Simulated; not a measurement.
# Simulated STM of Rh(100)-p(2x2)-Na surface alloy, part 3 of 3

What would an STM show on Rh(100)-p(2x2)-Na surface alloy at several biases?

Plane-wave DFT, PBE-D3(BJ), built-in PAW (the session's first sound run).

So far, work function, upper face (eV): step 2 (relaxing the slab) 3.65; step 3 (band densities for the images) 3.68.

## Step 5: The same run with other settings

Level of this step: plane-wave DFT, PBE-D3(BJ), built-in PAW; Tersoff-Hamann images.

An input spoilt on purpose, to show how the run answers: it repeats the earlier run that gave the images with efield.amplitude to 1.5, and scf.max_iter set to 80; its output block differs too.

Input file input.yaml:

```yaml
crystal:
  lattice:
    - [5.374011537, 0.0, 0.0]
    - [0.0, 5.374011537, 0.0]
    - [0.0, 0.0, 23.384]
  atoms:
    - { symbol: Rh, position: [0.25, 0.25, 0.3634964078] }
    - { symbol: Rh, position: [0.25, 0.75, 0.3634964078] }
    - { symbol: Rh, position: [0.75, 0.25, 0.3634964078] }
    - { symbol: Rh, position: [0.75, 0.75, 0.3634964078] }
    - { symbol: Rh, position: [0.0, 0.0, 0.444748546] }
    - { symbol: Rh, position: [0.0, 0.5, 0.444748546] }
    - { symbol: Rh, position: [0.5, 0.0, 0.444748546] }
    - { symbol: Rh, position: [0.5, 0.5, 0.444748546] }
    - { symbol: Rh, position: [0.2526108972, 0.2526108972, 0.5262221238] }
    - { symbol: Rh, position: [0.2526108972, 0.7473891028, 0.5262221238] }
    - { symbol: Rh, position: [0.7473891028, 0.2526108972, 0.5262221238] }
    - { symbol: Rh, position: [0.7473891028, 0.7473891028, 0.5262221238] }
    - { symbol: Rh, position: [0.0, 0.0, 0.6034735426] }
    - { symbol: Rh, position: [0.0, 0.5, 0.6022538857] }
    - { symbol: Rh, position: [0.5, 0.0, 0.6022538857] }
    - { symbol: Na, position: [0.5, 0.5, 0.6500003117] }
kpoints:
  mp_grid: { grid: [12, 12, 1] }
hamiltonian:
  xc: pbe
  dispersion: d3bj
scf:
  occupations: { method: fermi_dirac, width: 0.05 }
  convergence: { dr2_threshold: 1.0e-09 }
  n_extra_bands: 31
  max_iter: 80
efield:
  axis: 3
  dipole_correction: true
  ramp_position: 0.97
  ramp_width: 0.06
  amplitude: 1.5
output:
  band_densities: [{ e_range: [-1.0, 0] }, { e_range: [0, 1.0] }]
  write_potential: true
  write_density: true
  volumetric_format: npy
```

Command:

```sh
> dft run input.yaml --threads 4 --pin off --max-ram 6144MiB --backend cpu --events-out ev --progress --plain --runs-dir out
```

Numbers of over 12 decimals in the logs are rounded to 6 here.

What it wrote:

```text
[...]
Crystal: 16 atoms, lattice volume = 675.330 Å³
Basis set: ecut = 420 eV, 13135 PW (Γ)
Bands: 163, of which v1, the nominal top of the filled ones, is band 132 counted from 1 (131 counted from 0)
Symmetry: 8 space group operations
[...]
k-points: 28 of 144
[...]
SCF iter   1: F=—  HF=-97539.543489 eV  |F-HF|=—  |Δ(HF+E_count)|=         —  Δρ=6.74e-2  dr2=1.80e2  ethr=3.10e-3  p=2.750 e·Å  D=7.37e-1 V/Å  ΔV_dip=-17.23 eV  dr2_dipole=5.20e1  V_vac-E_F(+/−)=14.69/4.34 eV  ⟨swp⟩=9.8  Hψ=24322  notcnv=0  defer=144
[...]
SCF iter  14: F=-97530.806274 eV  HF=-97530.806274 eV  |F-HF|=2.91e-10  |Δ(HF+E_count)|=  1.46e-10  Δρ=1.51e-7  dr2=3.52e-10  ethr=1.00e-12  p=2.461 e·Å  D=6.60e-1 V/Å  ΔV_dip=-15.42 eV  dr2_dipole=3.75e-12  V_vac-E_F(+/−)=12.82/1.09 eV  ⟨swp⟩=16.5  Hψ=17808  notcnv=0
WARN: efield: at this solve's end the planar-averaged density reaches 1.41e-4 e/Å³ inside the ramp window [0.9272, 0.1703] (bound 1e-5 e/Å³); the window's nearer edge stands 4.52 Å from this solve's nearest atom along the axis. Its free energy, forces, stress, dipole, levels and responses can be off, and this figure does not tell by how much. The cell may have no vacuum along `efield.axis`. A short vacuum, a low `basis.ecutwfc` or `basis.ecutrho_ratio` and negative occupations (`scf.occupations.method`) can put density there. See the manual's quickstart, § The vacuum guard
SCF 1 converged in 14 iterations: F = -97530.806274 eV  dr2 = 3.52e-10
[...]
SCF converged after 14 iterations
Free energy (F): -97530.806274 eV
[...]
Internal energy: -97530.581416 eV  (E = F + TS)
E sigma→0 (E₀):  -97530.693845 eV
Entropy (-TS):   -0.224858 eV (-14.054 meV/atom)
Fermi energy:    3.674991 eV
Dipole field:    D = 0.659512 V/Å  (p = 2.461370 e·Å, saw-weighted, corrected)
Work function:   not extracted (applied field tilts the vacuum); planar V_es + V_field profile in the machine report
[...]
Vacuum region:   at the solve's end the planar-averaged density reaches 1.41e-4 e/Å³ inside the ramp window [0.9272, 0.1703] (bound 1e-5 e/Å³)
[...]
--- Band table (eV; the first three rows and the last of 28) ---
  k-point 0: bands = [... 128 lower, 3.8312, 3.8324, 3.8633, 4.0781, 4.0781, 4.0937, 4.1951, 4.2778, ... 27 higher]
  k-point 1: bands = [... 128 lower, 3.7781, 3.8114, 3.8648, 4.0509, 4.0747, 4.0873, 4.1447, 4.2368, ... 27 higher]
  k-point 2: bands = [... 128 lower, 3.7750, 3.7771, 3.8724, 3.9092, 3.9635, 4.0078, 4.1080, 4.1374, ... 27 higher]
  k-point 27: bands = [... 128 lower, 2.8191, 2.8691, 2.8691, 3.2194, 3.2194, 3.3373, 3.4201, 3.4677, ... 27 higher]
--- Band densities, each state counted as filled ---
  window                                       electrons  max residual (eV)  cut levels
  e_range: [-1, 0]                             28.013889             3.8e-6           0
  e_range: [0, 1]                              22.847222             5.0e-4           0
```

Elapsed: 2.3 min, on 4 threads of AMD EPYC 7B13 (Zen 3), shared host; peak memory 4.3 GiB.

```csv
quantity,this run,earlier run,difference
dipole along the normal (e·Å),2.461,0.2220,2.2
decay constant at -1 V (Å⁻¹),1.620,1.071,0.55
"corrugation at -1 V, setpoint from 2.5 Å (Å)",0.1187,0.07550,0.043
decay constant at +1 V (Å⁻¹),1.548,0.9587,0.59
"corrugation at +1 V, setpoint from 2.5 Å (Å)",0.09218,0.1928,-0.10
```

The applied field differs between the two, so the dipoles differ in any case.

Besides the dipole, what moves beyond 0.01 in its unit (for the dipole 0.5 % and 5e-5 e·Å, for corrugations under 0.1 Å a tenth of their size): decay constant at +1 V (+0.589 Å⁻¹), decay constant at -1 V (+0.55 Å⁻¹), corrugation at +1 V, setpoint from 2.5 Å (-0.101 Å) and corrugation at -1 V, setpoint from 2.5 Å (+0.0432 Å).

In so strong a field the program warns of density in the ramp of the sawtooth; these numbers are not the system's.

## Step 6: Outcome

```yaml
work_function: 3.68 eV
filled_states_sample_bias_minus_0p3_v_setpoint_the_mean_density_at_2p5_a: corrugation 0.075 Å, highest over Rh
filled_states_sample_bias_minus_0p3_v_setpoint_the_mean_density_at_4_a: corrugation 0.017 Å, highest over Rh
filled_states_sample_bias_minus_1_v_setpoint_the_mean_density_at_2p5_a: corrugation 0.076 Å, highest over Rh
filled_states_sample_bias_minus_1_v_setpoint_the_mean_density_at_4_a: corrugation 0.027 Å, highest over Rh
filled_states_sample_bias_minus_2_v_setpoint_the_mean_density_at_2p5_a: corrugation 0.049 Å, highest over Rh
filled_states_sample_bias_minus_2_v_setpoint_the_mean_density_at_4_a: corrugation 0.033 Å, highest over Na
empty_states_sample_bias_plus_0p3_v_setpoint_the_mean_density_at_2p5_a: corrugation 0.28 Å, highest over Na
empty_states_sample_bias_plus_0p3_v_setpoint_the_mean_density_at_4_a: corrugation 0.23 Å, highest over Na
empty_states_sample_bias_plus_1_v_setpoint_the_mean_density_at_2p5_a: corrugation 0.19 Å, highest over Na
empty_states_sample_bias_plus_1_v_setpoint_the_mean_density_at_4_a: corrugation 0.14 Å, highest over Na
empty_states_sample_bias_plus_2_v_setpoint_the_mean_density_at_2p5_a: corrugation 0.38 Å, highest over Na
empty_states_sample_bias_plus_2_v_setpoint_the_mean_density_at_4_a: corrugation 0.24 Å, highest over Na
```

What this shows: The bright spots lie over Rh or, by bias and height, over Na in the filled states and over Na in the empty states, with corrugations from 0.017 to 0.38 Å. Between 3 and 5 Å the density falls as exp(−2κz) with κ from 0.80 to 1.09 Å⁻¹, so the current drops by a factor of 4.9 to 8.8 per ångström. The Tersoff-Hamann model takes an s-wave tip and leaves out forces between tip and sample. Images nearer than 3 Å are at the edge of what it can describe. The in-plane cell was held at the value typed in, not relaxed. Spin-orbit coupling is left out, which matters for the bands of elements this heavy.

[Logs are printed without paths, hosts, clocks, repeated set-up lines and the standing remarks that a program may print on its own settings, such as how far it seeks lower states.]

[Hosts, paths, dates, database ids (printed as entryN), source tags and the programs' standing remarks are cut or masked in the printed files.]
